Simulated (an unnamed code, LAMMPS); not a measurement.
# A frame of liquid Na(Cl,I) from 1300 K (64 atoms): geometry optimisation, part 3 of 3

Aim: bring a frame of liquid Na(Cl,I) from 1300 K (64 atoms) to a nearby minimum of the energy and see what moves.

unnamed code; Kohn-Sham DFT, PBE, PAW (set soft_2, large core), plane waves.

The cell: 32 Na, 17 Cl and 15 I. The starting topology of bonds comes from the classical model. The ion parameters were fitted for water, not for melts. Only the Γ point is sampled, in a cell whose shortest periodic width is 14 Å. The levels lack spin–orbit coupling.

So far, density (g/cm³): step 5 (structure statistics after relaxation) 2.04.

**6. Single point at the relaxed geometry**

One more single point at the end of the walk gives the fuller output and checks the residual forces.

File input.yaml:

```yaml
crystal:
  lattice:
    - [13.8144, 0.0, 0.0]
    - [0.0, 13.8144, 0.0]
    - [0.0, 0.0, 13.8144]
  atoms:
    - { symbol: Na, position: [0.35604, 0.16317, 0.22189] }
    - { symbol: Na, position: [0.90154, 0.45135, 0.93764] }
    - { symbol: Na, position: [0.19501, 0.92041, 0.65709] }
    - { symbol: Na, position: [0.2329, 0.47037, 0.12559] }
    - { symbol: Na, position: [0.52434, 0.79025, 0.611] }
    - { symbol: Na, position: [0.33944, 0.63733, 0.76919] }
    - { symbol: Na, position: [0.57926, 0.296, 0.04908] }
    - { symbol: Na, position: [0.37141, 0.5887, 0.50737] }
    - { symbol: Na, position: [0.89009, 0.42916, 0.55549] }
    - { symbol: Na, position: [0.99444, 0.13798, 0.15644] }
    - { symbol: Na, position: [0.75499, 0.28061, 0.80982] }
    - { symbol: Na, position: [0.10876, 0.73335, 0.93559] }
    - { symbol: Na, position: [0.92641, 0.91349, 0.3991] }
    - { symbol: Na, position: [0.653, 0.01976, 0.01644] }
    - { symbol: Na, position: [0.42828, 0.10999, 0.89522] }
    - { symbol: Na, position: [0.58904, 0.13602, 0.44298] }
    - { symbol: Na, position: [0.54439, 0.92118, 0.27246] }
    - { symbol: Na, position: [0.04437, 0.6165, 0.3336] }
    - { symbol: Na, position: [0.74902, 0.68811, 0.44854] }
    - { symbol: Na, position: [0.79764, 0.58199, 0.20298] }
    - { symbol: Na, position: [0.25965, 0.83106, 0.40783] }
    - { symbol: Na, position: [0.02476, 0.71672, 0.62741] }
    - { symbol: Na, position: [0.31596, 0.87105, 0.10457] }
    - { symbol: Na, position: [0.68461, 0.58708, 0.70615] }
    - { symbol: Na, position: [0.84123, 0.84203, 0.77924] }
    - { symbol: Na, position: [0.61006, 0.43473, 0.44206] }
    - { symbol: Na, position: [0.19072, 0.27809, 0.45566] }
    - { symbol: Na, position: [0.86638, 0.86309, 0.14456] }
    - { symbol: Na, position: [0.9837, 0.01418, 0.90625] }
    - { symbol: Na, position: [0.4281, 0.29388, 0.64207] }
    - { symbol: Na, position: [0.13829, 0.4672, 0.66677] }
    - { symbol: Na, position: [0.52824, 0.75215, 0.97117] }
    - { symbol: Cl, position: [0.03958, 0.55388, 0.51728] }
    - { symbol: Cl, position: [0.35031, 0.95584, 0.28015] }
    - { symbol: Cl, position: [0.82759, 0.45768, 0.75122] }
    - { symbol: Cl, position: [0.54238, 0.70048, 0.78413] }
    - { symbol: Cl, position: [0.46701, 0.94315, 0.99649] }
    - { symbol: Cl, position: [0.61606, 0.17409, 0.89933] }
    - { symbol: Cl, position: [0.87746, 0.02371, 0.25307] }
    - { symbol: Cl, position: [0.08814, 0.86686, 0.49843] }
    - { symbol: Cl, position: [0.89149, 0.73921, 0.31227] }
    - { symbol: Cl, position: [0.81874, 0.72109, 0.63502] }
    - { symbol: Cl, position: [0.33696, 0.46805, 0.65739] }
    - { symbol: Cl, position: [0.3305, 0.77036, 0.59195] }
    - { symbol: Cl, position: [0.81167, 0.92062, 0.95126] }
    - { symbol: Cl, position: [0.03493, 0.87695, 0.77551] }
    - { symbol: Cl, position: [0.57221, 0.6095, 0.52531] }
    - { symbol: Cl, position: [0.13539, 0.63012, 0.77203] }
    - { symbol: Cl, position: [0.78389, 0.49813, 0.38729] }
    - { symbol: I, position: [0.26945, 0.62442, 0.31121] }
    - { symbol: I, position: [0.34614, 0.0886, 0.68752] }
    - { symbol: I, position: [0.04552, 0.27069, 0.61438] }
    - { symbol: I, position: [0.69882, 0.47758, 0.02795] }
    - { symbol: I, position: [0.01616, 0.57342, 0.0911] }
    - { symbol: I, position: [0.41598, 0.30225, 0.41203] }
    - { symbol: I, position: [0.35798, 0.2885, 0.02649] }
    - { symbol: I, position: [0.65687, 0.28016, 0.60003] }
    - { symbol: I, position: [0.65204, 0.7661, 0.15834] }
    - { symbol: I, position: [0.32067, 0.66561, 0.00047] }
    - { symbol: I, position: [0.09719, 0.92138, 0.07491] }
    - { symbol: I, position: [0.59333, 0.13502, 0.21431] }
    - { symbol: I, position: [0.14609, 0.27483, 0.24324] }
    - { symbol: I, position: [0.64907, 0.91915, 0.47454] }
    - { symbol: I, position: [0.93012, 0.22416, 0.95313] }
kpoints:
  mp_grid: { grid: [1, 1, 1] }
hamiltonian:
  xc: pbe
  pseudopotentials: { kind: paw, core: large }
scf:
  occupations: { method: fixed }
output:
  forces: true
  stress: true
  populations: true
  dos:
    method: { smearing: { sigma: 0.15 } }
    de: 0.1
    projected: { site_lists: { Cl: [Cl], I: [I], Na: [Na] } }
  eigenvalues: true
  write_density: true
  write_potential: true
  volumetric_format: npy
```

Run with:

```sh
dft run input.yaml --threads 4 --pin off --max-ram 8192MiB --backend cpu --events-out ev --progress --plain --runs-dir out
```

Numbers of over 12 decimals in the logs are rounded to 6 here.

The log of the run:

```text
[...]
Crystal: 64 atoms, lattice volume = 2636.308 Å³
Basis set: ecut = 420 eV, 51483 PW (Γ), exchange–correlation on 192×192×192 points (8 copies of the dense FFT grid, shifted against one another)
Bands: 320, of which v1, the nominal top of the filled ones, is band 256 counted from 1 (255 counted from 0)
Symmetry: 1 space group operations
[...]
k-points: 1
[...]
SCF iter   1: F=—  HF=-143553.436395 eV  |F-HF|=—  |Δ(HF+E_count)|=         —  Δρ=4.70e-2  dr2=6.07e1  ethr=3.10e-3  ⟨swp⟩=6.0  Hψ=992  notcnv=0  defer=59
[...]
SCF iter  11: F=-143525.293667 eV  HF=-143525.293667 eV  |F-HF|=4.05e-9  |Δ(HF+E_count)|=   2.29e-7  Δρ=9.03e-7  dr2=1.99e-8  ethr=1.95e-11  ⟨swp⟩=27.0  Hψ=3418  notcnv=0
SCF 1 converged in 11 iterations: F = -143525.293667 eV  dr2 = 1.99e-8
[...]
WARN: The input density's exchange-correlation potential varies sharply where the density is thin. Do not read a vacuum level from v_tot or v_xc, or from such a field of the output density. On a cell that repeats whose density bears no net charge and no dipole along the vacuum's axis use v_es (v_loc + v_h of the components); [...]
SCF converged after 11 iterations
Free energy (F): -143525.293667 eV
[...]
Internal energy: -143525.293667 eV  (E = F + TS)
E sigma→0 (E₀):  -143525.293667 eV
Fermi energy:    -0.418296 eV
[...]
--- Forces (eV/Å), atoms counted from 1 ---
  atom   1  Na     0.00545926     0.00413267    -0.00300612
  atom   2  Na    -0.00146340    -0.00495343    -0.00067593
  atom   3  Na     0.00040158     0.00453421     0.00175138
  atom   4  Na    -0.00046147    -0.00472545    -0.00048881
  atom   5  Na     0.00705667     0.00451510     0.00068560
  atom   6  Na     0.00140905     0.00174210    -0.00117610
  atom   7  Na    -0.00863645    -0.01156920     0.00341402
  atom   8  Na     0.00138761    -0.00515893    -0.00097194
  atom   9  Na    -0.00164223    -0.00357251    -0.00174461
  atom  10  Na    -0.00097177     0.00067940    -0.00168683
  atom  11  Na     0.00328469    -0.00155355    -0.00561380
  atom  12  Na    -0.00044169     0.00054013     0.00065714
  atom  13  Na     0.00009886     0.00259661    -0.00597370
  atom  14  Na    -0.00034491    -0.00243221     0.00362931
[...]
atom  63  I     -0.00375375    -0.00699808     0.00479728
  atom  64  I      0.00187328    -0.00469295     0.00039809
  max |Σ_I F_I| component: 8.41e-5 eV/Å
--- Stress (GPa, compression-positive) ---
       -0.410160       0.029321       0.006712
        0.029321      -0.527049       0.158834
        0.006712       0.158834      -0.344434
  P = ⅓ Tr σ = -0.4272 GPa (-4.272 kbar)
--- Band table (eV) ---
[...]
--- Löwdin populations: 64 sites ---
  site symbol       q [e]
     0     Na      8.3332
     1     Na      8.3148
     2     Na      8.2685
[...]
63      I      7.6296
  spilling = 0.002418 (of n_electrons = 512.000000)
```

Wall time 27 s (4 threads of AMD EPYC 7R13 (Zen 3), shared host); peak memory 2.7 GiB; 99 s of CPU time.

The program notes that the exchange-correlation potential is rough where the density is thin.

Numbers from this run:

```
free energy                                      : -143525.2937 eV
free energy per atom                             : -2242.5827 eV/atom
SCF cycles                                       : 11
pressure                                         : -0.4272 GPa
r.m.s. force component                           : 0.00381 eV/Å
longest force                                    : 0.01484 eV/Å
Fermi energy                                     : -0.4183 eV
gap (highest filled to lowest empty level) : 3.26 eV
spilling of the projection                       : 0.002418
```

Löwdin charges by element and coordination (they lack the spilled electrons, 0.019 e an atom on average):

```tsv
element	coordination	atoms	mean charge (e)	spread	least	most
Cl	all	17	-0.702	0.006	-0.720	-0.691
Cl	3	1	-0.720	0	-0.720	-0.720
Cl	4	12	-0.702	0.0026	-0.707	-0.698
Cl	5	4	-0.695	0.0024	-0.698	-0.691
I	all	15	-0.620	0.0132	-0.649	-0.602
I	3	3	-0.640	0.007	-0.649	-0.633
I	4	7	-0.619	0.0094	-0.633	-0.607
I	5	5	-0.610	0.0059	-0.617	-0.602
Na	all	32	0.702	0.0232	0.663	0.770
Na	3	3	0.735	0.0399	0.679	0.770
Na	4	21	0.701	0.0174	0.663	0.734
Na	5	8	0.693	0.0169	0.667	0.716
```

Density of states as counts of states in windows of 1 eV (from the Fermi level), total and the larger projections:

```tsv
from (eV)	to (eV)	total	Cl p	I p	Na s
-10	-9	0.4	0.0	0.0	0.0
-9	-3	0.0	0.0	0.0	0.0
-3	-2	29.6	25.9	1.2	2.1
-2	-1	86.1	66.3	16.1	3.0
-1	0	73.0	6.0	64.9	1.5
0	1	3.3	0.1	3.2	0.0
1	3	0.0	0.0	0.0	0.0
3	4	2.0	0.0	0.0	1.7
4	5	14.2	0.5	0.7	10.3
```

With fixed occupations the program's Fermi level is the highest filled level; weight inside the gap is the broadening of levels at its edges.

Between -26 and -10 eV lie 256 more states.

The stored curve holds about 448 of the 512 electrons; the rest, give or take the few that broadening carries across the Fermi level, lie in deeper levels below its range.

The levels nearest the highest filled one (over half full), pooled over k-points and spins:

```tsv
level less the highest filled one (eV)	occupation
-0.253	2
-0.231	2
-0.214	2
-0.0763	2
-0.0618	2
0	2
3.26	0
4.35	0
4.41	0
4.51	0
4.59	0
4.62	0
```

Valence density in the ac plane at fractional y = 0.913, with atoms of Na and Cl and I within 0.2 Å of it. It is the smooth field of the valence electrons, not physical close to the nuclei.

Ten steps, logarithmic in the rise over the least value, from '0' (0 e/Å³) to '9' (15 e/Å³), each cell a mean:
```
011111100000000245553210000013544531000
000000000000000123332100000013544531000
000000000000000000000000000012344321000
222110000000000000000000000000111100001
454320000000000000000000000000000000013
555421000000000000000000000000000000023
343210122100000000000000000000000000012
111101688510000000000000000000000000000
000002699510000000000000000000000000000
000111133100000000000000110000000000000
012332100000000000000012222210000000000
134543210000000000000123333321000000000
124443210000000000000133222331000001110
112221100000000000000123333321000037862
000000000000000000000012222210000049983
000000000001222210000110110000000014531
000000000012444321026862000000000000000
000000000012455421138984000000000000000
000000000001233210014541000000000010000
001111100000111000000000000000001221000
123333210002331000000000000000001332000
233223321014541001110000000000000110001
233223321001211123332100000000111100001
123333210000001245554210000012344320000
```
Columns run along a (13.8 Å), rows up along c (13.8 Å). Atoms in or near the plane, at fractional coordinates: Na at (0.20, 0.66), Na at (0.93, 0.40), Na at (0.54, 0.27), Cl at (0.81, 0.95), I at (0.10, 0.07), I at (0.65, 0.47).

Electrostatic potential energy in the ac plane at fractional y = 0.913, with atoms of Na and Cl and I within 0.2 Å of it. With pseudopotentials it is smooth inside the atoms' cores, unlike the true potential.

Ten even steps from '0' (-47 eV) to '9' (5 eV), each cell a mean:
```
999999999999999973137999999997200389999
999999999999999998889999999997200389999
999999999999999999999999999999866899999
989999999999999999999999999999999999999
534799999999999999999999999999998899998
312699999999999999999999999999988889998
877899877899999999999999999999999999999
999998411589999999999999999999999999999
999998300589999999999999999999999999999
999999877899999999999999999999999999999
999889999999999999999999877899999999999
986448999999999999999984000389999999999
987558999999999999999971020069999988889
999999999999999999999985101489999873147
999999999999999999999999878999999860017
999999999999989999998889999999999987678
999999999999744799974247999999999999999
999999999999633699861016899999999999999
999999999999988999986568999999999999999
999999999999999999999999999999998888999
986435899987778999999999999999998778999
950000489986468999999999999999998888999
840010489998889998789999999999999999999
985335899999999962027999999999867899999
```
Columns run along a (13.8 Å; values clipped at the 3rd and 97th percentile), rows up along c (13.8 Å). Atoms in or near the plane, at fractional coordinates: Na at (0.20, 0.66), Na at (0.93, 0.40), Na at (0.54, 0.27), Cl at (0.81, 0.95), I at (0.10, 0.07), I at (0.65, 0.47).

Mean Löwdin charges: Cl -0.70, I -0.62, Na +0.70 e. The largest share in the top eV of filled states is I p (90 % of the projected weight), and in the lowest eV of empty states Na s (84 % of the projected weight).

A closer look about Cl47, which has 5 bonded neighbours where the commonest count for Cl is 4: 13 atoms, nearest first, numbered in the order of the input, with positions taken from that point.

```tsv
atom	x	y	z	distance (Å)	bonds	Löwdin charge (e)
Cl47	0.00	0.00	0.00	0.00	5	-0.70
Na26	0.52	-2.41	-1.15	2.72	4	0.71
Na8	-2.77	-0.29	-0.25	2.80	4	0.70
Na5	-0.66	2.50	1.18	2.84	4	0.71
Na19	2.44	1.09	-1.06	2.88	5	0.71
Na24	1.55	-0.31	2.50	2.96	4	0.73
Cl36	-0.41	1.26	3.58	3.81	4	-0.70
Cl49	2.92	-1.54	-1.91	3.81	4	-0.70
Cl42	3.41	1.54	1.52	4.03	4	-0.70
Cl44	-3.34	2.22	0.92	4.12	5	-0.70
Cl43	-3.25	-1.95	1.82	4.21	4	-0.70
I63	1.06	4.28	-0.70	4.46	4	-0.61
Na6	-3.22	0.38	3.37	4.67	5	0.72
```

The column of bonds counts only the pairs Na-Cl within 3.48 Å, Na-I within 3.68 Å; other neighbours, such as metal atoms beside each other in a compound, aren't counted, and periodic images can show an atom twice.

**7. Another try, on a changed input**

A doubtful change is made on purpose, to see how the program answers.

input.yaml, the sections that differ from step 6:

```yaml
crystal:
  lattice:
    - [13.8144, 0.0, 0.0]
    - [0.0, 13.8144, 0.0]
    - [0.0, 0.0, 13.8144]
  atoms:
    [... the 64 atom lines of step 3 ...]
scf:
  occupations: { method: fixed }
  max_iter: 80
output:
  forces: true
total_charge: 4
# kpoints, hamiltonian: as in step 6
```

The log of the run:

```text
Engine: dft, x86_64-unknown-linux-gnu
Pseudopotentials: kind: paw
Pseudopotential: Na, paw, valence charge 9, recommended cutoff 420 eV (normal), Na.paw
Pseudopotential: Cl, paw, valence charge 7, recommended cutoff 420 eV (normal), Cl.paw
Pseudopotential: I, paw, valence charge 7, recommended cutoff 420 eV (normal), I.paw#standard-large-core
[... 5 lines on functional and potentials left out ...]
Crystal: 64 atoms, lattice volume = 2636.308 Å³
Basis set: ecut = 420 eV, 51483 PW (Γ), exchange–correlation on 192×192×192 points (8 copies of the dense FFT grid, shifted against one another)
Bands: 318, of which v1, the nominal top of the filled ones, is band 254 counted from 1 (253 counted from 0)
Symmetry: 1 space group operations
Space group: P1 (ITA 1), of the structure as read, at distance tolerance 1.4e-4 Å
k-points: 1
[... 7 lines on functional and potentials left out ...]
Initial density: superposition of atomic densities (chi_scale 0.1, normalization cell, long waves kept (reshape's long-wave potential 0.65 eV rms))
Initial wavefunctions: pseudopotential atomic-orbital guess
Functional: x = pbe(κ = 0.804, μ = 0.219515), c = pbe(β = 0.066725)
SCF iter   1: F=—  HF=-143559.919336 eV  |F-HF|=—  |Δ(HF+E_count)|=         —  Δρ=5.97e-2  dr2=1.23e2  ethr=3.10e-3  ⟨swp⟩=4.0  Hψ=912  notcnv=0  defer=62
preconditioner: auto → Resta (q_TF=auto, 2.073 Å⁻¹)  ε∞=3.7  [insulator: Δε(μ)=0.048 eV  Ē_g=6.014 eV  n_scr=388 (ndim 8)  ℏωp=9.9 eV  f_vac=0.118  ε∞_Penn≈3.7]
SCF iter   2: F=—  HF=-143528.435867 eV  |F-HF|=—  |Δ(HF+E_count)|=    3.15e1  Δρ=2.62e-2  dr2=4.21e1  ethr=3.10e-3  ⟨swp⟩=3.0  Hψ=601  notcnv=0  defer=62
SCF iter   3: F=—  HF=-143522.161976 eV  |F-HF|=—  |Δ(HF+E_count)|=    6.27e0  Δρ=1.56e-2  dr2=2.17e1  ethr=3.10e-3  ⟨swp⟩=2.0  Hψ=464  notcnv=0  defer=62
SCF iter   4: F=—  HF=-143519.098922 eV  |F-HF|=—  |Δ(HF+E_count)|=    3.06e0  Δρ=1.34e-2  dr2=1.94e1  ethr=3.10e-3  ⟨swp⟩=2.0  Hψ=450  notcnv=0  defer=62
SCF iter   5: F=—  HF=-143518.638670 eV  |F-HF|=—  |Δ(HF+E_count)|=   4.60e-1  Δρ=1.21e-2  dr2=1.98e1  ethr=3.10e-3  ⟨swp⟩=2.0  Hψ=316  notcnv=0  defer=62
SCF iter   6: F=—  HF=-143518.104718 eV  |F-HF|=—  |Δ(HF+E_count)|=   5.34e-1  Δρ=1.12e-2  dr2=1.27e1  ethr=3.10e-3  ⟨swp⟩=1.0  Hψ=339  notcnv=0  defer=62
SCF iter   7: F=—  HF=-143517.645924 eV  |F-HF|=—  |Δ(HF+E_count)|=   4.59e-1  Δρ=9.77e-3  dr2=1.10e1  ethr=2.50e-3  ⟨swp⟩=1.0  Hψ=261  notcnv=0  defer=62
SCF iter   8: F=—  HF=-143517.519427 eV  |F-HF|=—  |Δ(HF+E_count)|=   1.26e-1  Δρ=1.04e-2  dr2=1.57e1  ethr=2.17e-3  ⟨swp⟩=1.0  Hψ=339  notcnv=0  defer=62
SCF iter   9: F=—  HF=-143517.218267 eV  |F-HF|=—  |Δ(HF+E_count)|=   3.01e-1  Δρ=1.17e-2  dr2=1.37e1  ethr=2.17e-3  ⟨swp⟩=1.0  Hψ=261  notcnv=0  defer=62
SCF iter  10: F=—  HF=-143517.185905 eV  |F-HF|=—  |Δ(HF+E_count)|=   3.24e-2  Δρ=1.05e-2  dr2=1.25e1  ethr=2.17e-3  ⟨swp⟩=1.0  Hψ=261  notcnv=0  defer=62
[...]
iteration 51: the SCF's residuals had fallen too slowly under its mixing. It goes on by minimising its free energy, and can end on another state than longer mixing would; under `scf.algorithm: density_mixing` no SCF does so, but by `scf.convergence.dm_fallback`
[...]
SCF iter  71: F=—  HF=-143516.845845 eV  |F-HF|=—  |Δ(HF+E_count)|=   3.48e-3  Δρ=3.08e-3  dr2=1.47e0  ethr=1.97e-7  ⟨swp⟩=2.0  Hψ=359  notcnv=0  recentre
SCF iter  72: F=—  HF=-143516.845823 eV  |F-HF|=—  |Δ(HF+E_count)|=   2.20e-5  Δρ=3.45e-3  dr2=1.29e0  ethr=1.97e-7  ⟨swp⟩=2.0  Hψ=374  notcnv=0
SCF iter  73: F=—  HF=-143516.842133 eV  |F-HF|=—  |Δ(HF+E_count)|=   3.69e-3  Δρ=1.62e-3  dr2=2.12e-1  ethr=1.97e-7  ⟨swp⟩=2.0  Hψ=261  notcnv=0
SCF iter  74: F=—  HF=-143516.846402 eV  |F-HF|=—  |Δ(HF+E_count)|=   4.27e-3  Δρ=3.13e-3  dr2=1.32e0  ethr=1.97e-7  ⟨swp⟩=2.0  Hψ=375  notcnv=0  recentre
SCF iter  75: F=—  HF=-143516.847270 eV  |F-HF|=—  |Δ(HF+E_count)|=   8.67e-4  Δρ=4.70e-3  dr2=2.90e0  ethr=1.97e-7  ⟨swp⟩=2.0  Hψ=375  notcnv=0
SCF iter  76: F=—  HF=-143516.849453 eV  |F-HF|=—  |Δ(HF+E_count)|=   2.18e-3  Δρ=3.93e-3  dr2=2.10e0  ethr=1.97e-7  ⟨swp⟩=2.0  Hψ=361  notcnv=0
SCF iter  77: F=—  HF=-143516.851206 eV  |F-HF|=—  |Δ(HF+E_count)|=   1.75e-3  Δρ=2.97e-3  dr2=1.19e0  ethr=1.97e-7  ⟨swp⟩=2.0  Hψ=277  notcnv=0
SCF iter  78: F=—  HF=-143516.854360 eV  |F-HF|=—  |Δ(HF+E_count)|=   3.15e-3  Δρ=2.63e-3  dr2=8.92e-1  ethr=1.97e-7  ⟨swp⟩=10.0  Hψ=1356  notcnv=0
SCF iter  79: F=—  HF=-143516.852628 eV  |F-HF|=—  |Δ(HF+E_count)|=   1.73e-3  Δρ=2.65e-3  dr2=8.90e-1  ethr=1.97e-7  ⟨swp⟩=6.0  Hψ=1066  notcnv=0
SCF iter  80: F=—  HF=-143516.849365 eV  |F-HF|=—  |Δ(HF+E_count)|=   3.26e-3  Δρ=2.97e-3  dr2=1.02e0  ethr=1.97e-7  ⟨swp⟩=9.0  Hψ=1234  notcnv=0
Error: did not converge after 80 iterations: dr2 = 1.02e0 (threshold 1.00e-6), under the density mixer `msr1`, which `scf.mixing.algorithm: auto` chose by the deck's other keys (type `scf.mixing.algorithm: msr1` to keep it); at k-index 0, counted from 0 in this SCF's own list of k-points, [...]
```

Elapsed: 4 min, on 4 threads; peak memory 2.8 GiB.

Residual by cycle:

cycle, log10 residual and a bar from the least value:
```
        1        2.1 ##############################
        8        1.2 ####################
       15        0.9 #################
       23        0.6 ##############
       30       -0.1 ######
       37       -0.3 ####
       44       -0.2 #####
       51       -0.5 ##
       58        0.4 ###########
       66       -0.1 ######
       73       -0.7 
       80        0.0 #######
```

No converged result was reached; the numbers in the log don't describe the system.

After 80 cycles the residual stands at 1.0, against 0.28 at cycle 41 and a least value of 0.21. The cap of 80 cycles in the input ended the loop.

The program's message: “Error: did not converge after 80 iterations: dr2 = 1.02e0 (threshold 1.00e-6), under the density mixer `msr1`, which `scf.mixing.algorithm: auto` chose by the deck's other keys (type `scf.mixing.algor …”

The change made on purpose: total_charge = 4.

**8. Outcome**

```
energy change in the relaxation                  : -95.22 meV/atom
r.m.s. displacement                              : 0.781 Å
largest displacement                             : 1.604 Å
free energy per atom                             : -2242.5827 eV/atom
pressure                                         : -0.4272 GPa
r.m.s. force component                           : 0.00381 eV/Å
gap (highest filled to lowest empty level) : 3.26 eV
wall time of the 4 DFT runs                      : 8.6 min
```

In words: Relaxation lowers the energy by 95.2 meV/atom and moves atoms by 0.78 Å r.m.s.; the r.m.s. force component goes from 0.29 to 0.0038 eV/Å, the pressure goes from -0.74 to -0.43 GPa, and the gap from 2.51 to 3.26 eV. By the final cutoffs 10 of 125 bonded pairs parted and 18 joined. From the first step to the last the energy fell by 6.094 eV, and the largest move was 1.60 Å (Na25). The Na-Cl bonds change most in mean length: from 2.937 Å (spread 0.260) to 2.783 Å (spread 0.102), and their number from 67 to 71. With the cutoffs above, 71 % of Cl atoms have 4, 47 % of I atoms have 4 and 66 % of Na atoms have 4 bonded neighbours. The highest filled and lowest empty levels differ by 3.26 eV (at Γ alone); a semilocal functional tends to put such gaps too low. In a disordered cell it changes from sample to sample and from frame to frame.

**Limits.** The network of bonds at the start is that of the classical potential that made the cell; in DFT 10 of its 125 bonded pairs passed out of the cutoffs and 18 came within them.

[Logs are printed without paths, hosts, clocks, repeated set-up lines and the standing remarks that a program may print on its own settings, such as how far it seeks lower states.]

[Hosts, paths, dates, database ids (printed as entryN), source tags and the programs' standing remarks are cut or masked in the printed files.]
